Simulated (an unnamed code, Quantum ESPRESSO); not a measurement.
## Na3SeI (Pm-3m): Raman and infrared activity

Which lines does Na3SeI (Pm-3m) show in Raman and infrared spectra?

Calculated with Quantum ESPRESSO 8.0 development, patched; DFT LDA, scalar-relativistic, plane waves, PseudoDojo norm-conserving pseudopotentials.

The structure was built from a prototype and need not be the compound's stable phase.

**1. The starting structure**

It takes space group Pm-3m (No. 221, cubic). Conventional cell: a = 5.700 Å, b = 5.700 Å, c = 5.700 Å, α = 90.00°, β = 90.00°, γ = 90.00°. Nearest to I lie 12 Na at 4.03 Å. Nearest to Se lie 6 Na at 2.85 Å. Nearest to Na lie 2 Se at 2.85 Å. Farther neighbours and most contacts between anions are not listed.

**2. A probe with smearing**

Before anything dear is run, a loose run with smearing shows whether this is a metal and how far the cell is from rest.

Input file probe.in:

```
&CONTROL
  calculation = 'scf'
  prefix      = 'x'
  outdir      = './tmp'
  pseudo_dir  = './pseudo'
  tprnfor     = .true.
  tstress     = .true.
  verbosity   = 'high'
/
&SYSTEM
  ibrav       = 1
  celldm(1)   = 10.77143891
  nat         = 5
  ntyp        = 3
  ecutwfc     = 88.0
  occupations = 'smearing'
  smearing    = 'gaussian'
  degauss     = 0.01
/
&ELECTRONS
  conv_thr         = 1.0d-07
  mixing_beta      = 0.7
  electron_maxstep = 100
/
ATOMIC_SPECIES
 I     126.9045  I.upf
 Se     78.9710  Se.upf
 Na     22.9898  Na.upf
ATOMIC_POSITIONS crystal
 I      0.000000000   0.000000000   0.000000000
 Se     0.500000000   0.500000000   0.500000000
 Na     0.500000000   0.500000000   0.000000000
 Na     0.500000000   0.000000000   0.500000000
 Na     0.000000000   0.500000000   0.500000000
K_POINTS automatic
 4 4 4 0 0 0
```

Launch:

```bash
OMP_NUM_THREADS=1 mpirun -n 4 pw.x -nk 4 -in probe.in > probe.out
```

The log of the run:

```text
[banners, grids, parts of the stress and lines that vanish by symmetry left out]
Program PWSCF v.8.0dev
     bravais-lattice index     =            1
     lattice parameter (alat)  =      10.7714  a.u.
[...]
kinetic-energy cutoff     =      88.0000  Ry
     charge density cutoff     =     352.0000  Ry
     scf convergence threshold =      1.0E-07
[...]
Exchange-correlation= SLA-PW-NOGX-NOGC
                           (   1   4   0   0   0   0   0)
[...]
48 Sym. Ops., with inversion, found
[...]
(     0          1          0      )
                  (     0          0          1      )
[...]
(  0.0000000  1.0000000  0.0000000 )
                  (  0.0000000  0.0000000  1.0000000 )
[...]
(     0         -1          0      )
                  (     0          0          1      )
[...]
( -1.0000000  0.0000000  0.0000000 )
                  (  0.0000000  1.0000000  0.0000000 )
[...]
number of k points=    10  Gaussian smearing, width (Ry)=  0.0100
[...]
End of self-consistent calculation
[...]
the Fermi energy is     1.4067 ev
!    total energy              =    -542.44120989 Ry
[...]
convergence has been achieved in   7 iterations
[...]
atom    1 type  1   force =     0.00000000    0.00000000    0.00000000
     atom    2 type  2   force =     0.00000000    0.00000000    0.00000000
     atom    3 type  3   force =     0.00000000    0.00000000    0.00000000
     atom    4 type  3   force =     0.00000000    0.00000000    0.00000000
     atom    5 type  3   force =     0.00000000    0.00000000    0.00000000
[...]
Total force =     0.000000     Total SCF correction =     0.000000
[...]
total   stress  (Ry/bohr**3)                   (kbar)     P=      -26.49
[...]
XML data file, charge density, pseudopotentials, collected wavefunctions

   JOB DONE.
```

Wall time 25 s (4 MPI ranks of Arm Neoverse V1, shared host); 98 s of CPU time.

Numbers from this step:

```yaml
volume_per_atom: 37.04 Å³
pressure: -2.649 GPa
gap_on_the_k_mesh: 1.931 eV
```

A gap of 1.9 eV opens on this mesh, so the crystal is taken as an insulator; the start stands at -2.6 GPa.

**3. Relaxing the cell and atoms**

The relaxation runs at a cutoff a fifth above that of the response, since stress converges more slowly with the basis than frequencies do. Forces and stress are brought to rest with tight thresholds.

Input file relax.in:

```
&CONTROL
  calculation   = 'vc-relax'
  prefix        = 'x'
  outdir        = './tmp'
  pseudo_dir    = './pseudo'
  tprnfor       = .true.
  tstress       = .true.
  forc_conv_thr = 2.0d-05
  etot_conv_thr = 1.0d-07
  nstep         = 40
/
&SYSTEM
  ibrav       = 1
  celldm(1)   = 10.77143891
  nat         = 5
  ntyp        = 3
  ecutwfc     = 106
  occupations = 'fixed'
  nbnd        = 27
/
&ELECTRONS
  conv_thr         = 1.0d-11
  mixing_beta      = 0.7
  electron_maxstep = 100
/
&IONS
/
&CELL
  press_conv_thr = 0.2
/
ATOMIC_SPECIES
 I     126.9045  I.upf
 Se     78.9710  Se.upf
 Na     22.9898  Na.upf
ATOMIC_POSITIONS crystal
 I      0.000000000   0.000000000   0.000000000
 Se     0.500000000   0.500000000   0.500000000
 Na     0.500000000   0.500000000   0.000000000
 Na     0.500000000   0.000000000   0.500000000
 Na     0.000000000   0.500000000   0.500000000
K_POINTS automatic
 4 4 4 0 0 0
```

Launch:

```bash
OMP_NUM_THREADS=1 mpirun -n 4 pw.x -nk 4 -in relax.in > relax.out
```

The log of the run:

```text
[banners, grids, parts of the stress and lines that vanish by symmetry left out]
[banner, memory and clock lines left out]
Program PWSCF v.8.0dev

[...]
kinetic-energy cutoff     =     106.0000  Ry
     charge density cutoff     =     424.0000  Ry
     scf convergence threshold =      1.0E-11
[...]
energy convergence thresh.=      1.0E-07
     force convergence thresh. =      2.0E-05
     press convergence thresh. =      2.0E-01
     Exchange-correlation= SLA-PW-NOGX-NOGC
                           (   1   4   0   0   0   0   0)
[...]
48 Sym. Ops., with inversion, found
[...]
number of k points=    10
[...]
End of self-consistent calculation
[...]
highest occupied, lowest unoccupied level (ev):     0.6938    2.6254
!    total energy              =    -542.44131725 Ry
[...]
convergence has been achieved in  11 iterations
[...]
atom    1 type  1   force =     0.00000000    0.00000000    0.00000000
     atom    2 type  2   force =     0.00000000    0.00000000    0.00000000
     atom    3 type  3   force =     0.00000000    0.00000000    0.00000000
     atom    4 type  3   force =     0.00000000    0.00000000    0.00000000
     atom    5 type  3   force =     0.00000000    0.00000000    0.00000000
     Total force =     0.000000     Total SCF correction =     0.000000
[...]
total   stress  (Ry/bohr**3)                   (kbar)     P=      -26.34
[...]
number of bfgs steps    =   0
[...]
CELL_PARAMETERS (alat= 10.77143891)
[...]
ATOMIC_POSITIONS (crystal)
I                0.0000000000        0.0000000000        0.0000000000
Se               0.5000000000        0.5000000000        0.5000000000
Na               0.5000000000        0.5000000000        0.0000000000
Na               0.5000000000        0.0000000000        0.5000000000
[...]
New effective cutoffs (rho, wfc):  427.79  106.95
[...]
End of self-consistent calculation
[...]
highest occupied, lowest unoccupied level (ev):     0.7699    2.7191
!    total energy              =    -542.44425244 Ry
[...]
convergence has been achieved in   8 iterations
[...]
atom    1 type  1   force =     0.00000000    0.00000000    0.00000000
     atom    2 type  2   force =     0.00000000    0.00000000    0.00000000
     atom    3 type  3   force =     0.00000000    0.00000000    0.00000000
     atom    4 type  3   force =     0.00000000    0.00000000    0.00000000
     atom    5 type  3   force =     0.00000000    0.00000000    0.00000000
     Total force =     0.000000     Total SCF correction =     0.000000
[...]
total   stress  (Ry/bohr**3)                   (kbar)     P=      -25.32
[...]
number of bfgs steps    =   1
[...]
WARNING: bfgs curvature condition failed, Theta= 0.840
[...]
CELL_PARAMETERS (alat= 10.77143891)
[...]
ATOMIC_POSITIONS (crystal)
[...]
New effective cutoffs (rho, wfc):  433.62  108.40
[...]
End of self-consistent calculation
[...]
highest occupied, lowest unoccupied level (ev):     0.8875    2.8637
!    total energy              =    -542.44837770 Ry
[...]
convergence has been achieved in  10 iterations
[...]
atom    1 type  1   force =     0.00000000    0.00000000    0.00000000
     atom    2 type  2   force =     0.00000000    0.00000000    0.00000000
     atom    3 type  3   force =     0.00000000    0.00000000    0.00000000
[...]
number of bfgs steps    =   4
[...]
New effective cutoffs (rho, wfc):  478.84  119.71
[...]
highest occupied, lowest unoccupied level (ev):     1.8596    4.0526
!    total energy              =    -542.46555838 Ry
[...]
convergence has been achieved in  11 iterations
[...]
Total force =     0.000000     Total SCF correction =     0.000000
[...]
total   stress  (Ry/bohr**3)                   (kbar)     P=       -3.75
[...]
number of bfgs steps    =   5
[...]
New effective cutoffs (rho, wfc):  486.09  121.52
[...]
highest occupied, lowest unoccupied level (ev):     2.0249    4.2542
!    total energy              =    -542.46580840 Ry
[...]
convergence has been achieved in  10 iterations
[...]
Total force =     0.000000     Total SCF correction =     0.000000
[...]
total   stress  (Ry/bohr**3)                   (kbar)     P=        0.67
[...]
number of bfgs steps    =   6
[...]
New effective cutoffs (rho, wfc):  484.99  121.25
[...]
highest occupied, lowest unoccupied level (ev):     1.9998    4.2235
!    total energy              =    -542.46581598 Ry
[...]
convergence has been achieved in   8 iterations
[...]
Total force =     0.000000     Total SCF correction =     0.000000
[...]
total   stress  (Ry/bohr**3)                   (kbar)     P=       -0.02
[...]
number of bfgs steps    =   7
[...]
CELL_PARAMETERS (alat= 10.77143891)
[...]
ATOMIC_POSITIONS (crystal)
[...]
New effective cutoffs (rho, wfc):  485.02  121.26
[...]
End of self-consistent calculation
[...]
highest occupied, lowest unoccupied level (ev):     2.0006    4.2245
!    total energy              =    -542.46581599 Ry
[...]
convergence has been achieved in   5 iterations
[...]
atom    3 type  3   force =     0.00000000    0.00000000    0.00000000
     atom    4 type  3   force =     0.00000000    0.00000000    0.00000000
     atom    5 type  3   force =     0.00000000    0.00000000    0.00000000
     Total force =     0.000000     Total SCF correction =     0.000000
[...]
total   stress  (Ry/bohr**3)                   (kbar)     P=       -0.00
[...]
bfgs converged in   9 scf cycles and   8 bfgs steps
[...]
End of BFGS Geometry Optimization
     Final enthalpy           =    -542.4658159920 Ry
     File ./tmp/x.bfgs deleted, as requested
[...]
CELL_PARAMETERS (alat= 10.77143891)
[...]
ATOMIC_POSITIONS (crystal)
[...]
Na               0.5000000000        0.0000000000        0.5000000000
Na               0.0000000000        0.5000000000        0.5000000000
[...]
Final scf calculation at the relaxed structure.
[...]
kinetic-energy cutoff     =     106.0000  Ry
     charge density cutoff     =     424.0000  Ry
     scf convergence threshold =      1.0E-13
[...]
press convergence thresh. =      2.0E-01
     Exchange-correlation= SLA-PW-NOGX-NOGC
                           (   1   4   0   0   0   0   0)
[...]
48 Sym. Ops., with inversion, found
[...]
number of k points=    10
[...]
End of self-consistent calculation
[...]
highest occupied, lowest unoccupied level (ev):     2.0006    4.2245
!    total energy              =    -542.46576666 Ry
[...]
convergence has been achieved in  14 iterations
[...]
atom    1 type  1   force =     0.00000000    0.00000000    0.00000000
     atom    2 type  2   force =     0.00000000    0.00000000    0.00000000
     atom    3 type  3   force =     0.00000000    0.00000000    0.00000000
     atom    4 type  3   force =     0.00000000    0.00000000    0.00000000
     atom    5 type  3   force =     0.00000000    0.00000000    0.00000000
     Total force =     0.000000     Total SCF correction =     0.000000
[...]
total   stress  (Ry/bohr**3)                   (kbar)     P=        0.02
[...]
XML data file, charge density, pseudopotentials, collected wavefunctions
```

It took 5.2 min on 4 MPI ranks.

The steps of the relaxation:

```tsv
step	energy less that of the first step (eV)	largest force (eV/Å)	pressure (GPa)	volume (Å³)
1	0.0000	0.0000	-2.63	185.19
2	-0.0399	0.0000	-2.53	182.72
3	-0.0961	0.0000	-2.36	179.04
4	-0.1710	0.0000	-2.06	173.63
5	-0.2599	0.0000	-1.51	165.71
6	-0.3298	0.0000	-0.38	154.29
7	-0.3332	0.0000	0.07	150.85
8	-0.3333	0.0000	0.00	151.36
9	-0.3333	0.0000	0.00	151.35
10	-0.3327	0.0000	0.00	151.35
```

```tsv
conventional cell, symmetrised	before	after	change
a (Å)	5.700	5.329	-6.5 %
b (Å)	5.700	5.329	-6.5 %
c (Å)	5.700	5.329	-6.5 %
volume (Å³/atom)	37.04	30.27	-18.3 %
```

The relaxed structure:

```
I Se Na
1.0
     5.32915    0.00000    0.00000
     0.00000    5.32915    0.00000
     0.00000    0.00000    5.32915
I Se Na
1 1 3
Direct
  0.00000 0.00000 0.00000
  0.50000 0.50000 0.50000
  0.50000 0.50000 0.00000
  0.50000 0.00000 0.50000
  0.00000 0.50000 0.50000
```

The last row of the table of steps is pw.x's closing run on a basis chosen anew for the final cell, so its energy can jump.

Numbers from this step:

```
volume per atom   : 30.27 Å³
pressure          : 0.002 GPa
gap on the k-mesh : 2.224 eV
```

The volume changes by -18.3 % from the cell with which this run began.

**4. Ground state**

The response is built on this ground state, so it is converged far tighter than an energy would need. With a gap, occupations are fixed, which also allows the response to an electric field.

Input file scf.in:

```
&CONTROL
  calculation = 'scf'
  prefix      = 'x'
  outdir      = './tmp'
  pseudo_dir  = './pseudo'
  tprnfor     = .true.
  tstress     = .true.
/
&SYSTEM
  ibrav       = 1
  celldm(1)   = 10.07063906
  nat         = 5
  ntyp        = 3
  ecutwfc     = 88.0
  occupations = 'fixed'
  nbnd        = 27
/
&ELECTRONS
  conv_thr         = 1.0d-12
  mixing_beta      = 0.7
  electron_maxstep = 100
/
ATOMIC_SPECIES
 I     126.9045  I.upf
 Se     78.9710  Se.upf
 Na     22.9898  Na.upf
ATOMIC_POSITIONS crystal
 I      0.000000000   0.000000000   0.000000000
 Se     0.500000000   0.500000000   0.500000000
 Na     0.500000000   0.500000000   0.000000000
 Na     0.500000000   0.000000000   0.500000000
 Na     0.000000000   0.500000000   0.500000000
K_POINTS automatic
 4 4 4 0 0 0
```

Launch:

```bash
OMP_NUM_THREADS=1 mpirun -n 4 pw.x -nk 4 -in scf.in > scf.out
```

The log of the run:

```text
[banners, grids, parts of the stress and lines that vanish by symmetry left out]
[banner, memory and clock lines left out]
Program PWSCF v.8.0dev

[...]
kinetic-energy cutoff     =      88.0000  Ry
     charge density cutoff     =     352.0000  Ry
     scf convergence threshold =      1.0E-12
[...]
Exchange-correlation= SLA-PW-NOGX-NOGC
                           (   1   4   0   0   0   0   0)
[...]
48 Sym. Ops., with inversion, found
[...]
number of k points=    10
[...]
End of self-consistent calculation
[...]
highest occupied, lowest unoccupied level (ev):     2.0006    4.2245
!    total energy              =    -542.46566005 Ry
[...]
convergence has been achieved in  14 iterations
[...]
atom    1 type  1   force =     0.00000000    0.00000000    0.00000000
     atom    2 type  2   force =     0.00000000    0.00000000    0.00000000
     atom    3 type  3   force =     0.00000000    0.00000000    0.00000000
     atom    4 type  3   force =     0.00000000    0.00000000    0.00000000
     atom    5 type  3   force =     0.00000000    0.00000000    0.00000000
     Total force =     0.000000     Total SCF correction =     0.000000
[...]
total   stress  (Ry/bohr**3)                   (kbar)     P=        0.01
[...]
XML data file, charge density, pseudopotentials, collected wavefunctions
```

Run time: 25 s. Hardware: 4 MPI ranks; 99 s of CPU time.

Read from the output:

- pressure: 0.001 GPa

The cell stands at 0.001 GPa, close enough for phonons.

[end of part 1 of 3]

[Host names and launcher messages were left out of these logs when they were recorded.]

[Logs are printed without paths, hosts, clocks, repeated set-up lines and the standing remarks that a program may print on its own settings, such as how far it seeks lower states.]

[Hosts, paths, dates, database ids (printed as entryN), source tags and the programs' standing remarks are cut or masked in the printed files.]
